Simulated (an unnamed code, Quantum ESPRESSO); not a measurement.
# 3 layers of hexagonal BN between Cu(111) leads, 2.3 Å off each face: ballistic transmission, part 3 of 4

How well does the junction conduct in the ballistic limit? It is: 3 layers of hexagonal BN between Cu(111) leads, 2.3 Å off each face.

Quantum ESPRESSO 7.5; plane-wave DFT, LDA, GBRV ultrasoft pseudopotentials; cross-check by the unnamed code with PAW datasets.

So far. Step 2 (Self-consistent run): The run needed 56 iterations to bring the estimated error under 1e-07 Ry; the largest force on any atom, held or free, is 1.25 eV/Å. Step 3 (The open system): At no point does T exceed the number of channels.

### Step 4. The open system, with ewind = 1.0

Level of this step: transmission by pwcond, lead and junction from one cell; plane-wave DFT, LDA, GBRV ultrasoft pseudopotentials (Quantum ESPRESSO).

A sensitivity test on the input.

cond.w.in reads:

```
&inputcond
  outdir = './out'
  prefixt = 'scf'
  tran_file = 'cond.w.dat'
  bdl = 2.4494897430
  bds = 14.1726965302
  ikind = 1
  ewind = 1.0
  epsproj = 1e-05
  nz1 = 7
  energy0 = 0.4
  denergy = -0.4
/
19
  0.00000000 0.00000000 0.00694444
  0.00000000 0.08333333 0.04166667
  0.00000000 0.16666667 0.04166667
  0.00000000 0.25000000 0.04166667
  0.00000000 0.33333333 0.04166667
  0.00000000 0.41666667 0.04166667
  0.00000000 0.50000000 0.02083333
  0.08333333 0.16666667 0.04166667
  0.08333333 0.25000000 0.08333333
  0.08333333 0.33333333 0.08333333
  0.08333333 0.41666667 0.08333333
  0.08333333 0.50000000 0.08333333
  0.16666667 0.33333333 0.04166667
  0.16666667 0.41666667 0.08333333
  0.16666667 0.50000000 0.08333333
  0.16666667 0.58333333 0.04166667
  0.25000000 0.50000000 0.04166667
  0.25000000 0.58333333 0.08333333
  0.33333333 0.66666667 0.01388889
3
```

Started as:

```sh
$ OMP_NUM_THREADS=1 mpirun -n 4 pwcond.x -in cond.w.in > cond.w.out
```

What it wrote:

```text
[banner, memory and clock lines left out]
Program PWCOND v.7.5 starts
[citation notice left out]

[...]
./out/scf.save/

     IMPORTANT: XC functional enforced from input :
     Exchange-correlation= PZ
                           (   1   1   0   0   0   0   0)
     Any further DFT definition will be discarded
     Please, verify this is what you really want

     Check: negative core charge=   -0.000001
     Reading collected, re-writing distributed wavefunctions

===== INPUT FILE containing all the regions =====

     GEOMETRY:

     lattice parameter (alat)  =       4.8639  a.u.
     the volume                =    1412.3388 (a.u.)^3
     the cross section         =      20.4881 (a.u.)^2
     l of the unit cell        =      14.1727 (alat)
     number of atoms/cell      =           19
     number of atomic types    =            3

     crystal axes: (cart. coord. in units of alat)
               a(1) = (  1.0000  0.0000  0.0000 )
               a(2) = (  0.5000  0.8660  0.0000 )
               a(3) = (  0.0000  0.0000 14.1727 )

   Cartesian axes

     site n.     atom                  positions (alat units)
          1        Cu     tau(  1)=(  0.0000  0.0000 14.1727  )
          2        Cu     tau(  2)=(  0.5000  0.2887  0.8165  )
          3        Cu     tau(  3)=(  1.0000  0.5774  1.6330  )
          4        Cu     tau(  4)=(  0.0000  0.0000  2.4495  )
          5        Cu     tau(  5)=(  0.5000  0.2887  3.2660  )
          6        Cu     tau(  6)=(  1.0000  0.5774  4.0825  )
          7        B      tau(  7)=(  1.0000  0.5774  4.9761  )
          8        N      tau(  8)=(  0.0000  0.0000  4.9761  )
          9        B      tau(  9)=(  0.0000  0.0000  6.2699  )
         10        N      tau( 10)=(  1.0000  0.5774  6.2699  )
         11        B      tau( 11)=(  1.0000  0.5774  7.5636  )
         12        N      tau( 12)=(  0.0000  0.0000  7.5636  )
         13        Cu     tau( 13)=(  1.0000  0.5774  8.4572  )
         14        Cu     tau( 14)=(  0.0000  0.0000  9.2737  )
         15        Cu     tau( 15)=(  0.5000  0.2887 10.0902  )
         16        Cu     tau( 16)=(  1.0000  0.5774 10.9067  )
         17        Cu     tau( 17)=(  0.0000  0.0000 11.7232  )
         18        Cu     tau( 18)=(  0.5000  0.2887 12.5397  )
         19        Cu     tau( 19)=(  1.0000  0.5774 13.3562  )

     nr1s                      =           20
     nr2s                      =           20
     nr3s                      =          288
     nr1sx                     =           20
     nr2sx                     =           20
     nr3sx                     =          288
     nr1                       =           24
     nr2                       =           24
     nr3                       =          320
     nr1x                      =           24
     nr2x                      =           24
     nr3x                      =          320

 _______________________________
  Radii of nonlocal spheres:

     type       ibeta     ang. mom.          radius (alat units)
       Cu         1         0                    0.3212
       Cu         2         0                    0.3212
       Cu         3         1                    0.3212
       Cu         4         1                    0.3212
       Cu         5         2                    0.3212
       Cu         6         2                    0.3212
       B          1         0                    0.2572
       B          2         0                    0.2572
       B          3         1                    0.2572
       B          4         1                    0.2572
       N          1         0                    0.2485
       N          2         0                    0.2485
       N          3         1                    0.2485
       N          4         1                    0.2485
----- General information -----

--- T calc. with identical leads (ikind=1) ---

     nrx                       =           20
     nry                       =           20
     nz1                       =            7

     energy0               =         4.0E-01
     denergy               =        -4.0E-01
     nenergy               =          3
     ecut2d                =         4.0E+01
     ewind                 =         1.0E+00
     epsproj               =         1.0E-05

     number of k_|| points=   19
                       cryst. coord.
        k(    1) = (   0.0000000   0.0000000), wk =   0.0069444
        k(    2) = (   0.0000000   0.0833333), wk =   0.0416667
[...]
k(   19) = (   0.3333333   0.6666667), wk =   0.0138889
----- Information about left/right lead -----

     nocros                   =           18
     noins                    =           36
     norb                     =           72
     norbf                    =          246
     nrz                      =           50

      iorb      type   ibeta   ang. mom.   m       position (alat)
        1        1       1        0        1   taunew(   1)=(  0.0000  0.0000  0.0000)
        2        1       2        0        1   taunew(   2)=(  0.0000  0.0000  0.0000)
[...]
72        1       6        2        5   taunew(  72)=(  0.0000  0.0000  2.4495)
    k slab    z(k)  z(k+1)     crossing(iorb=1,norb)
    1   0.0000 0.0490 0.0490   111111111111111111000000000000000000000000000000000000000000000000000000
    2   0.0490 0.0980 0.0490   111111111111111111000000000000000000000000000000000000000000000000000000
[...]
50   2.4005 2.4495 0.0490   000000000000000000000000000000000000000000000000000000111111111111111111
----- Information about scattering region -----

     noins                    =          210
     norb                     =          246
     norbf                    =          246
     nrz                      =          238

      iorb      type   ibeta   ang. mom.   m       position (alat)
        1        1       1        0        1   taunew(   1)=(  0.0000  0.0000 -0.0000)
        2        1       2        0        1   taunew(   2)=(  0.0000  0.0000 -0.0000)
[...]
246        1       6        2        5   taunew( 246)=(  0.0000  0.0000 11.7232)
 ngper, shell number =           61           9
 ngper, n2d =           61          61
---  E-Ef =    0.4000000  k =    0.0000000   0.0000000
---  ie =          1  ik =          1
 Nchannels of the left tip =            0
 Right moving states:
   k1(2pi/a)   k2(2pi/a)   E-Ef (eV)
 Left moving states:
   k1(2pi/a)   k2(2pi/a)   E-Ef (eV)

 to transmit
          E-Ef(ev), T =    0.4000000   0.0000000
---  E-Ef =    0.0000000  k =    0.0000000   0.0000000
---  ie =          2  ik =          1
 Nchannels of the left tip =            0
 Right moving states:
   k1(2pi/a)   k2(2pi/a)   E-Ef (eV)
 Left moving states:
   k1(2pi/a)   k2(2pi/a)   E-Ef (eV)

 to transmit
          E-Ef(ev), T =    0.0000000   0.0000000
---  E-Ef =   -0.4000000  k =    0.0000000   0.0000000
---  ie =          3  ik =          1
 Nchannels of the left tip =            0
 Right moving states:
   k1(2pi/a)   k2(2pi/a)   E-Ef (eV)
 Left moving states:
   k1(2pi/a)   k2(2pi/a)   E-Ef (eV)

 to transmit
          E-Ef(ev), T =   -0.4000000   0.0000000
 ngper, shell number =           61          35
 ngper, n2d =           61          51
[... further energies and points left out ...]
---  E-Ef =    0.4000000  k =    0.3333333   0.6666667
---  ie =          1  ik =         19
 Nchannels of the left tip =            0
 Right moving states:
   k1(2pi/a)   k2(2pi/a)   E-Ef (eV)
 Left moving states:
   k1(2pi/a)   k2(2pi/a)   E-Ef (eV)

 to transmit
          E-Ef(ev), T =    0.4000000   0.0000000
---  E-Ef =    0.0000000  k =    0.3333333   0.6666667
---  ie =          2  ik =         19
 Nchannels of the left tip =            0
 Right moving states:
   k1(2pi/a)   k2(2pi/a)   E-Ef (eV)
 Left moving states:
   k1(2pi/a)   k2(2pi/a)   E-Ef (eV)

 to transmit
          E-Ef(ev), T =    0.0000000   0.0000000
---  E-Ef =   -0.4000000  k =    0.3333333   0.6666667
---  ie =          3  ik =         19
 Nchannels of the left tip =            0
 Right moving states:
   k1(2pi/a)   k2(2pi/a)   E-Ef (eV)
 Left moving states:
   k1(2pi/a)   k2(2pi/a)   E-Ef (eV)

 to transmit
          E-Ef(ev), T =   -0.4000000   0.0000000
   T_tot     0.40000      0.25688E-02
   T_tot     0.00000      0.15727E-02
   T_tot    -0.40000      0.16295E-02

[...]
```

The changed values were drawn from a wide range, not chosen for quality; the comparison shows what they did here together.

Beside the run it was changed from:

| quantity | this run | unchanged run | difference |
| --- | --- | --- | --- |
| transmission at the Fermi level, one spin | 7.86e-4 | 7.86e-4 | -7.3e-9 |
| lead channels at the Fermi level, one spin | 0.7708 | 0.7708 | 0 |

Over all energies T moves by up to 5.8e-7, at -0.4 eV.

The physical values in this table stay within 0.05 %.

### Step 5. Transmission with pwcond.x, with ikind = 2

One more run, with a changed input.

cond.bad.in reads:

```
&inputcond
  outdir = './out'
  prefixt = 'scf'
  tran_file = 'cond.bad.dat'
  bdl = 2.4494897430
  bds = 14.1726965302
  ikind = 2
  ewind = 4.0
  epsproj = 1e-05
  nz1 = 7
  energy0 = 0.4
  denergy = -0.4
/
19
  0.00000000 0.00000000 0.00694444
  0.00000000 0.08333333 0.04166667
  0.00000000 0.16666667 0.04166667
  0.00000000 0.25000000 0.04166667
  0.00000000 0.33333333 0.04166667
  0.00000000 0.41666667 0.04166667
  0.00000000 0.50000000 0.02083333
  0.08333333 0.16666667 0.04166667
  0.08333333 0.25000000 0.08333333
  0.08333333 0.33333333 0.08333333
  0.08333333 0.41666667 0.08333333
  0.08333333 0.50000000 0.08333333
  0.16666667 0.33333333 0.04166667
  0.16666667 0.41666667 0.08333333
  0.16666667 0.50000000 0.08333333
  0.16666667 0.58333333 0.04166667
  0.25000000 0.50000000 0.04166667
  0.25000000 0.58333333 0.08333333
  0.33333333 0.66666667 0.01388889
3
```

Started as:

```sh
$ OMP_NUM_THREADS=1 mpirun -n 4 pwcond.x -in cond.bad.in > cond.bad.out
```

What it wrote:

```text
[banner, memory and clock lines left out]
Program PWCOND v.7.5 starts

          URL

     ./out/scf.save/

     IMPORTANT: XC functional enforced from input :
     Exchange-correlation= PZ
                           (   1   1   0   0   0   0   0)
     Any further DFT definition will be discarded
     Please, verify this is what you really want

     Check: negative core charge=   -0.000001
     Reading collected, re-writing distributed wavefunctions

===== INPUT FILE containing all the regions =====

     GEOMETRY:

     lattice parameter (alat)  =       4.8639  a.u.
     the volume                =    1412.3388 (a.u.)^3
     the cross section         =      20.4881 (a.u.)^2
     l of the unit cell        =      14.1727 (alat)
     number of atoms/cell      =           19
     number of atomic types    =            3

     crystal axes: (cart. coord. in units of alat)
               a(1) = (  1.0000  0.0000  0.0000 )
               a(2) = (  0.5000  0.8660  0.0000 )
               a(3) = (  0.0000  0.0000 14.1727 )

   Cartesian axes

     site n.     atom                  positions (alat units)
          1        Cu     tau(  1)=(  0.0000  0.0000 14.1727  )
          2        Cu     tau(  2)=(  0.5000  0.2887  0.8165  )
          3        Cu     tau(  3)=(  1.0000  0.5774  1.6330  )
          4        Cu     tau(  4)=(  0.0000  0.0000  2.4495  )
          5        Cu     tau(  5)=(  0.5000  0.2887  3.2660  )
          6        Cu     tau(  6)=(  1.0000  0.5774  4.0825  )
          7        B      tau(  7)=(  1.0000  0.5774  4.9761  )
          8        N      tau(  8)=(  0.0000  0.0000  4.9761  )
          9        B      tau(  9)=(  0.0000  0.0000  6.2699  )
         10        N      tau( 10)=(  1.0000  0.5774  6.2699  )
         11        B      tau( 11)=(  1.0000  0.5774  7.5636  )
         12        N      tau( 12)=(  0.0000  0.0000  7.5636  )
         13        Cu     tau( 13)=(  1.0000  0.5774  8.4572  )
         14        Cu     tau( 14)=(  0.0000  0.0000  9.2737  )
         15        Cu     tau( 15)=(  0.5000  0.2887 10.0902  )
         16        Cu     tau( 16)=(  1.0000  0.5774 10.9067  )
         17        Cu     tau( 17)=(  0.0000  0.0000 11.7232  )
         18        Cu     tau( 18)=(  0.5000  0.2887 12.5397  )
         19        Cu     tau( 19)=(  1.0000  0.5774 13.3562  )

     nr1s                      =           20
     nr2s                      =           20
     nr3s                      =          288
     nr1sx                     =           20
     nr2sx                     =           20
     nr3sx                     =          288
     nr1                       =           24
     nr2                       =           24
     nr3                       =          320
     nr1x                      =           24
     nr2x                      =           24
     nr3x                      =          320

 _______________________________
  Radii of nonlocal spheres:

     type       ibeta     ang. mom.          radius (alat units)
       Cu         1         0                    0.3212
       Cu         2         0                    0.3212
       Cu         3         1                    0.3212
       Cu         4         1                    0.3212
       Cu         5         2                    0.3212
       Cu         6         2                    0.3212
       B          1         0                    0.2572
       B          2         0                    0.2572
       B          3         1                    0.2572
       B          4         1                    0.2572
       N          1         0                    0.2485
       N          2         0                    0.2485
       N          3         1                    0.2485
       N          4         1                    0.2485

 %%%%%%%%%%%%%%%%%%%%%%%%%%%%%%%%%%%%%%%%%%%%%%%%%%%%%%%%%%%%%%%%%%%%%%%%%%%%%%
     Error in routine init_orbitals (1):
     Too big atomic spheres
 %%%%%%%%%%%%%%%%%%%%%%%%%%%%%%%%%%%%%%%%%%%%%%%%%%%%%%%%%%%%%%%%%%%%%%%%%%%%%%

     stopping ...
[the rest left out]
```

The input was rejected at the start.

The program's message: “Error in routine init_orbitals (1): Too big atomic spheres”

The change that led to it: inputcond.ikind = 2.

The message: “init_orbitals (1): Too big atomic spheres”. ikind = 2 asks for a second, right-hand lead, for which no boundary (bdr) or run was given; ikind = 1 fits one lead on both sides.

[end of part 3 of 4]

[Logs are printed without paths, hosts, clocks, repeated set-up lines and the standing remarks that a program may print on its own settings, such as how far it seeks lower states.]

[Hosts, paths, dates, database ids (printed as entryN), source tags and the programs' standing remarks are cut or masked in the printed files.]

[Maps of the electrostatic potential energy from the unnamed code leave out the sawtooth potential of an applied field or a dipole correction, so their vacuum need not be flat; planar profiles and work functions include it.]
